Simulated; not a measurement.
# Lattice dynamics of LiBr (model cell, started as zinc blende)

Wanted: phonon frequencies of LiBr (model cell, started as zinc blende) and what follows from them.

Calculated with an electronic-structure code; DFT PBEsol, scalar-relativistic, plane waves, PAW.

The structure was built from a prototype and need not be the compound's stable phase.

## 1. Starting point

It takes space group F-43m (No. 216, cubic). The conventional cell has a = 5.905 Å, b = 5.905 Å, c = 5.905 Å, α = 90.00°, β = 90.00°, γ = 90.00°. Nearest to Li lie 4 Br at 2.56 Å. Nearest to Br lie 4 Li at 2.56 Å. Farther neighbours and most contacts between anions are not listed.

## 2. Bringing the structure to rest

The cell and atoms are relaxed, since residual forces and stress would shift the frequencies.

Input file input.yaml:

```yaml
crystal:
  lattice:
    - [0.0, 2.95234, 2.95234]
    - [2.95234, 0.0, 2.95234]
    - [2.95234, 2.95234, 0.0]
  atoms:
    - { symbol: Li, position: [0.0, 0.0, 0.0] }
    - { symbol: Br, position: [0.25, 0.25, 0.25] }
kpoints:
  mp_grid: { grid: [6, 6, 6] }
hamiltonian:
  xc: pbesol
scf:
  occupations: { method: gaussian, width: 0.02 }
output:
  forces: true
  stress: true
  eigenvalues: true
relax:
  adjacent_minimum: "off"
  f_tol: 0.005
  max_steps: 80
  cell: { stress_tol: 0.05 }
```

Started as:

```sh
$ dft run input.yaml --threads 4 --pin off --max-ram 7168MiB --backend cpu --events-out ev --progress --plain --runs-dir out
```

Numbers of over 12 decimals in the logs are rounded to 6 here.

What it wrote:

```text
Engine: dft, aarch64-unknown-linux-gnu
Pseudopotentials: kind: paw
Pseudopotential: Li, paw, valence charge 3, recommended cutoff 420 eV (normal), Li.paw
Pseudopotential: Br, paw, valence charge 7, recommended cutoff 420 eV (normal), Br.paw
Functional definition: PBEsol
  exchange = pbesol_x
  correlation = pbesol_c
Crystal: 2 atoms, lattice volume = 51.467 Å³
Basis set: ecut = 420 eV, 965 PW (Γ), exchange–correlation on 60×60×60 points (8 copies of the dense FFT grid, shifted against one another)
Bands: 9, of which v1, the nominal top of the filled ones, is band 5 counted from 1 (4 counted from 0)
Symmetry: 24 space group operations
Space group: F-43m (ITA 216), of the structure as read, at distance tolerance 3.7e-5 Å
k-points: 16 of 216 (time reversal used)
Non-local potential: Li, projectors of the file, l = 0: 3, l = 1: 2, l = 2: 1
Non-local potential: Br, projectors of the file, l = 0: 2, l = 1: 2, l = 2: 2
PAW form: soft (Blöchl's): semilocal exchange-correlation on the pseudo side does not see the compensation charge
PAW frozen core: Br, regenerated for the run's functional, and the local potential with it (the file was generated under x = pbe(κ = 0.804, μ = 0.219515), c = pbe(β = 0.066725))
PAW one-centre angular grid: Li, 110 points (default); XC on 64 Gauss nodes
PAW one-centre angular grid: Br, 110 points (default); XC on 64 Gauss nodes
Initial density: superposition of atomic densities (neutral atoms: chi_scale 0, normalization atom), corrected by the library's trained network
Initial wavefunctions: pseudopotential atomic-orbital guess
Functional: x = pbesol(κ = 0.804, μ = 0.123457), c = pbesol(β = 0.046)
SCF iter   1: F=—  HF=-2942.545079 eV  |F-HF|=—  |Δ(HF+E_count)|=         —  Δρ=1.52e-3  dr2=1.26e-3  ethr=1.77e-3  ⟨swp⟩=7.4  Hψ=1113  notcnv=0
preconditioner: auto → none  [insulator: Δε(μ)=4.738 eV  Ē_g=12.577 eV  σ=0.020 eV  W_gap=1.00  n_scr=8 (ndim 8)  ℏωp=14.6 eV  f_vac=0.032  D(μ)=0.00/eV (n_scr^D=0)  ε∞_Penn≈2.4]
SCF iter   2: F=—  HF=-2942.544603 eV  |F-HF|=—  |Δ(HF+E_count)|=   4.76e-4  Δρ=6.51e-4  dr2=1.44e-4  ethr=1.26e-5  ⟨swp⟩=2.1  Hψ=415  notcnv=0
SCF iter   3: F=—  HF=-2942.544572 eV  |F-HF|=—  |Δ(HF+E_count)|=   3.06e-5  Δρ=1.17e-4  dr2=1.20e-5  ethr=1.44e-6  ⟨swp⟩=2.0  Hψ=271  notcnv=0
SCF iter   4: F=—  HF=-2942.544570 eV  |F-HF|=—  |Δ(HF+E_count)|=   2.77e-6  Δρ=3.60e-5  dr2=4.62e-7  ethr=1.20e-7  ⟨swp⟩=2.1  Hψ=193  notcnv=0
iter 5 did not close the SCF: its close was put off for the readings that it lacked (scf_convergence_deferred on its scf_iter line)
SCF iter   5: F=-2942.544570 eV  HF=-2942.544570 eV  |F-HF|=2.72e-9  |Δ(HF+E_count)|=   5.61e-7  Δρ=3.09e-6  dr2=2.15e-9  ethr=4.62e-9  ⟨swp⟩=2.6  Hψ=225  notcnv=0
SCF iter   6: F=-2942.544570 eV  HF=-2942.544570 eV  |F-HF|=5.79e-10  |Δ(HF+E_count)|=   2.66e-9  Δρ=9.43e-7  dr2=2.15e-10  ethr=2.15e-11  ⟨swp⟩=1.6  Hψ=453  notcnv=0
SCF 1 converged in 6 iterations: F = -2942.544570 eV  dr2 = 2.15e-10
  greatest PAW one-centre occupation: 1.000 electrons in one spin orbital (limit 2), on the Li atom at site 0 (counted from 0), in its partial waves of l = 0
relax step   1: F+E_penalty+E_count = -2942.54457022 eV  Δ(F+E_penalty+E_count) = +0.000e0 eV  max|allowed force component| = 4.626e-18 eV/Å  Δτ_max = 0.0000 Å  P = -0.935 GPa  Ω = 51.467 Å³  (6 SCF iters, dr2 threshold 1.00e-7 eV, accepted)
Crystal: 2 atoms, lattice volume = 49.819 Å³
Basis set: ecut = 420 eV, 941 PW (Γ), exchange–correlation on 60×60×60 points (8 copies of the dense FFT grid, shifted against one another)
Initial density: handed on by an earlier stage of this run
Initial wavefunctions: those handed on with the density
iter 1 solved again at ethr=5.57e-6 eV; its pass at ethr=3.10e-3 eV (dr2=5.57e-4 eV) is discarded
SCF iter   1: F=—  HF=-2942.551579 eV  |F-HF|=—  |Δ(HF+E_count)|=         —  Δρ=7.74e-4  dr2=5.65e-4  ethr=5.57e-6  ⟨swp⟩=2.4  Hψ=1328  notcnv=0
preconditioner: auto → none  [insulator: Δε(μ)=4.795 eV  Ē_g=12.703 eV  σ=0.020 eV  W_gap=1.00  n_scr=8 (ndim 8)  ℏωp=14.9 eV  f_vac=0.018  D(μ)=0.00/eV (n_scr^D=0)  ε∞_Penn≈2.4]
SCF iter   2: F=—  HF=-2942.551412 eV  |F-HF|=—  |Δ(HF+E_count)|=   1.67e-4  Δρ=3.20e-4  dr2=9.85e-5  ethr=5.57e-6  ⟨swp⟩=2.4  Hψ=192  notcnv=0
SCF iter   3: F=—  HF=-2942.551385 eV  |F-HF|=—  |Δ(HF+E_count)|=   2.71e-5  Δρ=7.08e-5  dr2=3.33e-6  ethr=9.85e-7  ⟨swp⟩=2.5  Hψ=217  notcnv=0
SCF iter   4: F=-2942.551385 eV  HF=-2942.551385 eV  |F-HF|=2.05e-7  |Δ(HF+E_count)|=   2.11e-9  Δρ=1.85e-5  dr2=1.50e-7  ethr=2.00e-9  ⟨swp⟩=5.0  Hψ=858  notcnv=0
SCF 2 converged in 4 iterations: F = -2942.551385 eV  dr2 = 1.50e-7
relax step   2: F+E_penalty+E_count = -2942.55138549 eV  Δ(F+E_penalty+E_count) = -6.815e-3 eV  max|allowed force component| = 1.041e-17 eV/Å  Δτ_max = 0.0000 Å  P = -0.352 GPa  Ω = 49.819 Å³  energy of the carried Pulay correction = +1.097e-4 eV  (4 SCF iters, dr2 threshold 2.00e-7 eV, accepted)
Crystal: 2 atoms, lattice volume = 48.875 Å³
iter 1 solved again at ethr=1.81e-6 eV; its pass at ethr=3.10e-3 eV (dr2=1.81e-4 eV) is discarded
SCF iter   1: F=—  HF=-2942.552477 eV  |F-HF|=—  |Δ(HF+E_count)|=         —  Δρ=4.57e-4  dr2=1.94e-4  ethr=1.81e-6  ⟨swp⟩=3.0  Hψ=1319  notcnv=0
preconditioner: auto → none  [insulator: Δε(μ)=4.849 eV  Ē_g=12.788 eV  σ=0.020 eV  W_gap=1.00  n_scr=8 (ndim 8)  ℏωp=15.0 eV  f_vac=0.018  D(μ)=0.00/eV (n_scr^D=0)  ε∞_Penn≈2.4]
SCF iter   2: F=—  HF=-2942.552414 eV  |F-HF|=—  |Δ(HF+E_count)|=   6.24e-5  Δρ=1.93e-4  dr2=3.55e-5  ethr=1.81e-6  ⟨swp⟩=1.1  Hψ=150  notcnv=0
SCF iter   3: F=—  HF=-2942.552410 eV  |F-HF|=—  |Δ(HF+E_count)|=   3.73e-6  Δρ=3.99e-5  dr2=8.76e-7  ethr=3.55e-7  ⟨swp⟩=2.7  Hψ=219  notcnv=0
SCF iter   4: F=-2942.552411 eV  HF=-2942.552411 eV  |F-HF|=7.21e-8  |Δ(HF+E_count)|=   9.74e-8  Δρ=1.16e-5  dr2=5.78e-8  ethr=2.00e-9  ⟨swp⟩=7.0  Hψ=817  notcnv=0
SCF 3 converged in 4 iterations: F = -2942.552411 eV  dr2 = 5.78e-8
relax step   3: F+E_penalty+E_count = -2942.55241062 eV  Δ(F+E_penalty+E_count) = -1.025e-3 eV  max|allowed force component| = 1.850e-17 eV/Å  Δτ_max = 0.0000 Å  P = +0.032 GPa  Ω = 48.875 Å³  energy of the carried Pulay correction = +1.741e-4 eV  (4 SCF iters, dr2 threshold 2.00e-7 eV, accepted)
Initial wavefunctions: pseudopotential atomic-orbital guess (no wavefunctions were taken with the density)
iter 1 solved again at ethr=3.17e-6 eV; its pass at ethr=3.10e-3 eV (dr2=3.17e-4 eV) is discarded
SCF iter   1: F=—  HF=-2942.552225 eV  |F-HF|=—  |Δ(HF+E_count)|=         —  Δρ=3.16e-5  dr2=1.29e-7  ethr=3.17e-6  ⟨swp⟩=2.4  Hψ=1489  notcnv=0
eigensolver tolerance schedule: the retry pair's looser diagonalisation over-reported the residual by 2463.11 of it (diagonalisation noise at an unbounded share of the residual, at the tolerance the schedule requests for it); recorded, not acted on — ethr = c·dr2/N_el stays at c = 1.0e-1
preconditioner: auto → none  [insulator: Δε(μ)=4.859 eV  Ē_g=12.795 eV  σ=0.020 eV  W_gap=1.00  n_scr=8 (ndim 8)  ℏωp=15.0 eV  f_vac=0.019  D(μ)=0.00/eV (n_scr^D=0)  ε∞_Penn≈2.4]
SCF iter   2: F=—  HF=-2942.552218 eV  |F-HF|=—  |Δ(HF+E_count)|=   7.13e-6  Δρ=1.56e-5  dr2=2.54e-8  ethr=1.29e-9  ⟨swp⟩=3.1  Hψ=284  notcnv=0
SCF iter   3: F=—  HF=-2942.552218 eV  |F-HF|=—  |Δ(HF+E_count)|=   1.07e-7  Δρ=3.04e-6  dr2=2.83e-9  ethr=2.54e-10  ⟨swp⟩=2.2  Hψ=202  notcnv=0
SCF iter   4: F=—  HF=-2942.552218 eV  |F-HF|=—  |Δ(HF+E_count)|=   4.83e-9  Δρ=4.63e-7  dr2=9.06e-11  ethr=2.83e-11  ⟨swp⟩=2.3  Hψ=202  notcnv=0
SCF iter   5: F=-2942.552218 eV  HF=-2942.552218 eV  |F-HF|=2.73e-12  |Δ(HF+E_count)|=  6.50e-11  Δρ=9.67e-8  dr2=4.43e-12  ethr=1.00e-12  ⟨swp⟩=6.1  Hψ=597  notcnv=0
SCF 4 converged in 5 iterations: F = -2942.552218 eV  dr2 = 4.43e-12
relax step   4: F+E_penalty+E_count = -2942.55221826 eV  Δ(F+E_penalty+E_count) = +1.924e-4 eV  max|allowed force component| = 1.041e-17 eV/Å  Δτ_max = 0.0000 Å  P = +0.034 GPa  Ω = 48.875 Å³  stress off target by 3.41e-2 GPa  SCF on the basis re-selected at this cell (its energy is not comparable with the rows above)  (5 SCF iters)
basis re-selected at this cell: Δ(F+E_penalty+E_count) = +1.924e-4 eV, ΔP = +0.002 GPa vs the last step (what re-selecting the basis moved, of the pressure what is left beyond the Pulay correction that the steps carried, after the strain that the cell walked since its last selection, with what the two solves' SCF thresholds leave and, on support functions, any second-order correction that the steps lacked; it is no m [...]
SCF converged after 5 iterations
Free energy (F): -2942.552218 eV
Harris-Foulkes:  -2942.552218 eV  (|F-HF|=2.73e-12)
Internal energy: -2942.552218 eV  (E = F + TS)
E sigma→0 (E₀):  -2942.552218 eV
Fermi energy:    2.703805 eV
--- Per-component energies (eV) ---
  E_band       = -114.436262
  E_kinetic    = 155.973140
  E_local      = -372.401600  (includes V_loc(G=0)·N_el)
  E_nonlocal   = 37.571719
  E_hartree    = 103.081569
  E_xc         = -272.791878
  E_vxc        = -118.398076  (∫ρ·V_xc dr)
  E_paw        = -2222.411991  (= ΣΔE_a)
  E_vpaw       = -23.344583  (= ΣTr[D̂ρ^β])
  E_aug_tail   = 0.000027  (compensation charges beyond the density's cutoff)
  E_ewald      = -371.665475
  E_core_change = 0.092270  (= ΣΔE_core)
  E_smearing   = -0.000000  (= −TS)
  E_closure    = 0.000000  (closes the sum)
  Σ components = -2942.552218   (vs F -2942.552218, Δ=0.00e0)
--- Forces (eV/Å), atoms counted from 1 ---
  atom   1  Li     0.00000000    -0.00000000    -0.00000000
  atom   2  Br    -0.00000000    -0.00000000    -0.00000000
  max |Σ_I F_I| component: 1.36e-16 eV/Å
--- Stress (GPa, compression-positive) ---
        0.034094      -0.000000      -0.000000
       -0.000000       0.034094      -0.000000
       -0.000000       0.000000       0.034094
  P = ⅓ Tr σ = 0.0341 GPa (0.341 kbar)
--- Band table (eV; the first three rows and the last of 16) ---
  k-point 0: bands = ["-42.7012", "-12.6360", "0.2740", "0.2740", "0.2740", "5.1336", "9.0310", "9.0310", "9.0310"]
  k-point 1: bands = ["-42.7010", "-12.5734", "-0.4294", "0.1864", "0.1864", "5.8747", "9.2438", "9.2972", "9.2972"]
  k-point 2: bands = ["-42.7007", "-12.4419", "-1.4860", "0.0245", "0.0245", "6.8971", "9.3696", "9.3696", "9.7444"]
  k-point 15: bands = ["-42.7002", "-12.2879", "-1.3729", "-0.8867", "-0.7699", "6.8095", "9.2272", "10.4233", "11.4055"]
--- Relaxed structure (3 steps of the walk, 3 accepted, 1 SCFs on fresh bases) ---
  F+E_penalty+E_count = -2942.55221826 eV   max|allowed force component| = 1.041e-17 eV/Å   (the final SCF, on the basis selected at the relaxed cell)
  cell:  # Å, volume = 48.8752 Å³
    - [0, 2.901925, 2.901925]
    - [2.901925, 0, 2.901925]
    - [2.901925, 2.901925, 0]
  atoms:
    - { symbol: Li, position: [0, 0, 0] }
    - { symbol: Br, position: [0.25, 0.25, 0.25] }
```

Elapsed: 1.3 s, on 4 threads of Arm Neoverse V2, shared host; peak memory 0.15 GiB.

The steps of the relaxation:

```csv
step,energy less that of the first step (eV),largest force component (eV/Å),pressure (GPa),volume (Å³)
1,0.0000,0.0000,-0.93,51.47
2,-0.0068,0.0000,-0.35,49.82
3,-0.0078,0.0000,0.03,48.88
4*,-0.0076,0.0000,0.03,48.88
```

Relaxation steps marked * repeat the geometry before them on a plane-wave basis chosen anew for their cell, so energy and pressure can jump there.

Forces are held to the 24 operations that the run works with; a distortion that breaks them can't arise in this run.

```csv
"conventional cell, symmetrised",before,after,change
a (Å),5.905,5.804,-1.7 %
b (Å),5.905,5.804,-1.7 %
c (Å),5.905,5.804,-1.7 %
volume (Å³/atom),25.73,24.44,-5.0 %
```

The relaxed structure:

```
Li Br
1.0
     0.00000    2.90193    2.90193
     2.90193    0.00000    2.90193
     2.90193    2.90193    0.00000
Li Br
1 1
Cartesian
  0.0000 0.0000 0.0000
  1.4510 1.4510 1.4510
```

This step gave:

| Item | Value |
| --- | --- |
| pressure | 0.03409 GPa |
| gap on the k-mesh | 4.860 eV |
| volume per atom | 24.44 Å³ |
| direct gap on mesh | 4.860 eV |

In this step the volume went from 25.73 to 24.44 Å³/atom.

## 3. Tight relaxation

Phonons need a cell at rest on their own settings, so the relaxation is repeated with tight tolerances on forces and stress, using the mesh and the filling of the phonon run that follows.

Input file input.yaml:

```yaml
crystal:
  lattice:
    - [0.0, 2.9019250848, 2.9019250848]
    - [2.9019250848, 0.0, 2.9019250848]
    - [2.9019250848, 2.9019250848, 0.0]
  atoms:
    - { symbol: Li, position: [0.0, 0.0, 0.0] }
    - { symbol: Br, position: [0.25, 0.25, 0.25] }
kpoints:
  mp_grid: { grid: [8, 8, 8] }
hamiltonian:
  xc: pbesol
scf:
  occupations: { method: fixed }
output:
  forces: true
  stress: true
  eigenvalues: true
relax:
  adjacent_minimum: "off"
  f_tol: 0.001
  max_steps: 60
  cell: { stress_tol: 0.01 }
```

What it wrote:

```text
[...]
Crystal: 2 atoms, lattice volume = 48.875 Å³
Basis set: ecut = 420 eV, 941 PW (Γ), exchange–correlation on 60×60×60 points (8 copies of the dense FFT grid, shifted against one another)
Bands: 9, of which v1, the nominal top of the filled ones, is band 5 counted from 1 (4 counted from 0)
Symmetry: 24 space group operations
[...]
k-points: 29 of 512 (time reversal used)
[...]
-0.000000      -0.000000      -0.000053
  P = ⅓ Tr σ = -0.0001 GPa (-0.001 kbar)
--- Band table (eV; the first three rows and the last of 29) ---
[...]
--- Relaxed structure (3 steps of the walk, 3 accepted, 1 SCFs on fresh bases) ---
[...]
cell:  # Å, volume = 48.9536 Å³
    - [0, 2.903475, 2.903475]
    - [2.903475, 0, 2.903475]
    - [2.903475, 2.903475, 0]
  atoms:
    - { symbol: Li, position: [0, 0, 0] }
    - { symbol: Br, position: [0.25, 0.25, 0.25] }
[key lines of the parts left out:]
SCF converged after 6 iterations
Free energy (F): -2942.552273 eV
Fermi energy:    0.262635 eV
```

Elapsed: 1.8 s, on 4 threads; peak memory 0.16 GiB; 6 s of CPU time.

Little changed from the start: no atom moved by 0.005 Å and no cell edge by 0.1 %.

Numbers from this step:

```yaml
pressure: -5.34e-5 GPa
gap_on_the_k_mesh: 4.856 eV
volume_per_atom: 24.48 Å³
direct_gap_on_mesh: 4.856 eV
```

The forces vanish by symmetry and the pressure is 0.000 GPa, within the tolerances set. The cell now holds 24.48 Å³/atom.

(Part 1 of 3 ends here.)

[Logs are printed without paths, hosts, clocks, repeated set-up lines and the standing remarks that a program may print on its own settings, such as how far it seeks lower states.]

[Hosts, paths, dates, database ids (printed as entryN), source tags and the programs' standing remarks are cut or masked in the printed files.]
